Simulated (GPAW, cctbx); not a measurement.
# Ca3Ge: deformation density and structure factors from DFT

Aim: compute the bonding part of the density of Ca3Ge, find which reflections carry it, and see how it biases an ordinary refinement.

The cell comes from substitution in a known structure type and wasn't matched to any measured phase. All numbers below are calculated.

**1. Find the equilibrium geometry**

The density hangs on the geometry, so cell and atoms are relaxed first, with the symmetry held. The cutoff is set higher than for the density because stress converges slowly with plane waves.

Settings: GPAW 26.7.0, PBE, 570 eV, 4×4×4 k-points, Fermi–Dirac width 0.1 eV, BFGS to 0.03 eV/Å.

```text
cell
1.0
     4.879000000    0.000000000    0.000000000
     0.000000000    4.879000000    0.000000000
     0.000000000    0.000000000    4.879000000
Ge Ca
1 3
Direct
0.000000000 0.000000000 0.000000000
0.500000000 0.500000000 0.000000000
0.500000000 0.000000000 0.500000000
0.000000000 0.500000000 0.500000000
```

```console
$ OMP_NUM_THREADS=1 mpirun -n 4 gpaw python run.py > gpaw.log
```

```text
BFGS:    0      -11.837125        0.001166
cell  4.8790 4.8790 4.8790  90.00 90.00 90.00
volume 116.143 A^3, largest force 0.000 eV/A, largest stress 0.01 GPa
```

The starting cell already met the threshold. After 0 steps the volume has changed by 0.0 % and the energy by 0.000 eV; the largest stress left is 0.01 GPa. It took 6.8 s on 4 cores of Arm Neoverse V2 (shared host), peak memory 0.65 GiB.

Relaxed structure: Pm-3m (no. 221), a = 4.8790 Å, b = 4.8790 Å, c = 4.8790 Å, α = 90.00°, β = 90.00°, γ = 90.00°.

```csv
atom,mult.,x,y,z
Ge1,1,0,0,0
Ca1,3,1/2,1/2,0
```

**2. Density and charge transfer**

X-rays see the whole electron density, so the PAW density is rebuilt with its core regions. Subtracting spherical free atoms from the same code cancels the cores and leaves the deformation density Δρ, the part due to bonding.

Settings: PBE, 450 eV, 5×5×5 k-points, Fermi–Dirac width 0.1 eV; primitive cell of 4 atoms.

```console
$ OMP_NUM_THREADS=1 mpirun -n 4 gpaw python run.py > gpaw.log
```

```text
|iter:   1|       0s |  -11.390851 | +0.30 |       |
|iter:   2|       0s |  -11.802283 | -0.79 | -1.26 |
|iter:   3|       1s |  -11.833923 | -1.34 | -1.29 |
...
|iter:  11|       2s |  -11.793969c| -6.76 | -4.83c|
|iter:  12|       2s |  -11.793968c| -7.15 | -4.93c|
|iter:  13|       3s |  -11.793969c| -7.73c| -5.75c|
```

```text
grid (48, 48, 48)  electrons 92.000  moved by bonding 0.846 e
deformation density beyond 0.5 A of the nuclei: max 0.084, min -0.038 e/A^3
atom        x       y       z   Voronoi charge  moment
Ge1    0.0000  0.0000  0.0000     -0.355       0.00
Ca2    0.5000  0.5000  0.0000      0.118       0.00
Ca3    0.5000  0.0000  0.5000      0.118       0.00
Ca4    0.0000  0.5000  0.5000      0.118       0.00
mean inner potential of superposed free atoms 14.539 V
total magnetic moment 0.000 muB
```

Deformation density in a plane through the shortest contact of the Ge atom at the origin, in 0.01 e/Å³ (clipped at ±99); x from -1.6 to 5.0 Å, y from 2.4 down to -2.4 Å:

```text
  0  -2  -2   0   0  -2  -2  -1   1   2   2   2   2   2   2   0
 -1  -1  -1   0   0  -1  -1  -1   0   1   2   2   2   2   1   0
  0   0   1   2   2   1   0   0  -1   0   0   1   1   0  -1  -1
  0   1   2   2   2   2   2   0  -1  -2  -1   0  -1  -2  -2  -1
  1   2   1  -1  -1   1   2   1  -1  -2  -1   3   2  -2  -2   0
  2   2  -2  -3   .  -3   2   2   0  -1   3   .   2   2  -1   1
  2   2  -3   .   .  -4   2   2   0   0   8   .   .   6   0   1
  2   2  -2  -3   .  -3   2   2   0  -1   3   .   2   2  -1   1
  1   2   1  -1  -1   1   2   1  -1  -2  -1   3   2  -2  -2   0
  0   1   2   2   2   2   2   0  -1  -2  -1   0  -1  -2  -2  -1
  0   0   1   2   2   1   0   0  -1   0   0   1   1   0  -1  -1
 -1  -1  -1   0   0  -1  -1  -1   0   1   2   2   2   2   1   0
  0  -2  -2   0   0  -2  -2  -1   1   2   2   2   2   2   2   0
```

Atoms in or within 0.15 Å of the plane: Ge (0.0, 0.0), Ca (3.5, 0.0) Å. Dots mark points within about 0.45 Å of a nucleus; large values next to them are atomic features.

Ge gains most (-0.35 e) and Ca loses most (+0.12 e), as electronegativity suggests. Such charges fall far short of formal ones, since overlapping free atoms already put density on their neighbours. Along the shortest contact from the Ge atom at the map's origin, Ge–Ca at 3.45 Å, Δρ is +0.01 e/Å³ at the midpoint and highest, +0.08, 2.85 Å from Ge (points within 0.5 Å of a nucleus left out): little piles up between the atoms. At the midpoints of other shortest contacts it is -0.02 (Ca–Ca, 3.45 Å) e/Å³. Point values carry grid noise of about 0.01 e/Å³. The run needed 13 iterations, 5.7 s.

**3. Structure factors**

The Fourier components of Δρ, added to those of the free atoms, give the static X-ray structure factors; the Mott–Bethe relation turns them into the Fourier components V of the potential that fast electrons feel.

```text
static structure factors of the conventional cell: F in electrons, V (Mott-Bethe) in volts
   h  k  l      d  |F| table  |F| free   |F| DFT   change   |V| free  |V| DFT  change %
   0  1  0  4.8790    12.202    12.149    12.197    0.047     0.140    0.185     31.6
   0  1  1  3.4500    11.823    11.827    12.034    0.207     0.081    0.016    -80.4
   1  1  1  2.8169    71.191    71.224    71.225    0.001     6.506    6.505     -0.0
   0  2  0  2.4395    67.879    67.875    67.985    0.109     5.666    5.640     -0.5
   0  2  1  2.1820    11.006    10.973    10.700   -0.273     0.193    0.244     26.6
   1  2  1  1.9918    10.834    10.778    10.619   -0.158     0.191    0.216     13.0
   0  2  2  1.7250    58.337    58.281    58.330    0.049     3.960    3.954     -0.1
   1  2  2  1.6263    10.380    10.290    10.300    0.011     0.179    0.177     -0.6
   0  3  0  1.6263    10.380    10.290    10.288   -0.002     0.179    0.179      0.1
   0  3  1  1.5429    10.229    10.137    10.111   -0.026     0.175    0.177      1.4
   1  3  1  1.4711    53.286    53.247    53.249    0.003     3.310    3.309     -0.0
   2  2  2  1.4084    51.868    51.837    51.812   -0.025     3.144    3.146      0.1
   0  3  2  1.3532     9.756     9.671     9.692    0.021     0.168    0.167     -0.9
   1  3  2  1.3040     9.592     9.511     9.521    0.010     0.167    0.166     -0.4
```

The largest X-ray change is -0.27 e on 021, 2.5 % of |F|. For electrons V goes as (Z − F)/g², so a change of F counts against Z − F, which is small at low angle and wherever the atoms' terms cancel: |V| of 010 moves by +31.6 % (0.14 to 0.18 V) against +0.4 % in |F|. The tabulated Hartree–Fock atoms differ from the free DFT atoms by up to 0.09 e, so the choice of reference atom matters too.

**4. How cheap can the run be?**

Cutoff and k-mesh: one is changed at a time, to find what the result needs.

| run | ΔF 021 (e) | ΔF 011 (e) | ΔF 121 (e) | q(Ge) (e) | moved (e) | time |
| --- | --- | --- | --- | --- | --- | --- |
| 450 eV 5×5×5 | -0.273 | +0.207 | -0.158 | -0.355 | 0.846 | 5.7 s |
| 250 eV 5×5×5 | -0.266 | +0.215 | -0.153 | -0.359 | 0.782 | 4.2 s |
| 350 eV 5×5×5 | -0.272 | +0.208 | -0.157 | -0.355 | 0.834 | 5.5 s |
| 750 eV 5×5×5 | -0.273 | +0.207 | -0.158 | -0.355 | 0.850 | 8.1 s |
| 450 eV 2×2×2 | -0.270 | +0.203 | -0.164 | -0.343 | 0.834 | 4.3 s |
| 450 eV 3×3×3 | -0.290 | +0.233 | -0.159 | -0.376 | 0.893 | 4.4 s |

Within 0.01 e of the base on all three: 250 eV 5×5×5, 450 eV 2×2×2, 350 eV 5×5×5 and 750 eV 5×5×5. The largest error, 0.026 e, comes with 450 eV 3×3×3. Times are from shared hosts.

**5. What a spherical-atom refinement makes of it**

Routine crystallography fits spherical atoms. To see the bias, intensities are simulated from tabulated atoms plus the DFT change ΔF, so that bonding alone can misfit (7520 reflections of the full sphere, merged to the counts below, to 0.4 Å, 1.5 % proportional noise plus counting noise, assumed isotropic U as listed, Δρ smeared by the mean U) and refined with cctbx over different ranges.

| range | data | R1 | GooF | U Ge1 (true 0.0047) | U Ca1 (true 0.0055) | largest shift (Å) | Δρ max, min (e/Å³) |
| --- | --- | --- | --- | --- | --- | --- | --- |
| all data | 236 | 0.0031 | 1.12 | 0.0047 | 0.0055 | 0.0000 | 0.18, -0.12 |
| low resolution, d > 0.84 | 36 | 0.0033 | 1.97 | 0.0045 | 0.0054 | 0.0000 | 0.05, -0.05 |
| high order, d < 0.75 | 187 | 0.0033 | 0.89 | 0.0047 | 0.0055 | 0.0000 | 0.14, -0.08 |
| occupancies free, d > 0.7 | 55 | 0.0028 | 1.63 | 0.0046 | 0.0056 | 0.0000 | 0.09, -0.05 |

With all data GooF is 1.12, diluted by the many high-angle data; the misfit shows at low resolution; the top residual peak lies 2.44 Å from Ca and 2.44 Å from Ca. No U is off by more than 3 s.u. at low resolution. Symmetry fixes every coordinate, so the shifts are zero by construction. With Ge1 held at 1 and the scale free, the other occupancies refine to Ca1 1.003(0.002), within three s.u. of full.

**6. Answer**

Bonding moves 0.85 e in the primitive cell of Ca3Ge and changes the structure factors of the conventional cell in the table above by at most 0.27 e (021, 2.5 %). The shortest bond, Ge–Ca, has Δρ = +0.01 e/Å³ at its midpoint. Within 0.01 e of the base on all three: 250 eV 5×5×5, 450 eV 2×2×2, 350 eV 5×5×5 and 750 eV 5×5×5. The largest error, 0.026 e, comes with 450 eV 3×3×3. With all data GooF is 1.12, diluted by the many high-angle data. Limits: static density, frozen cores, no spin–orbit coupling.

[Outputs are excerpts: Python notices, other lines and further rows are left out; steps that failed or that the build refused (PBEsol, TPSS) are not shown.]

[Logs are printed without paths, hosts, clocks, repeated set-up lines and the standing remarks that a program may print on its own settings, such as how far it seeks lower states.]
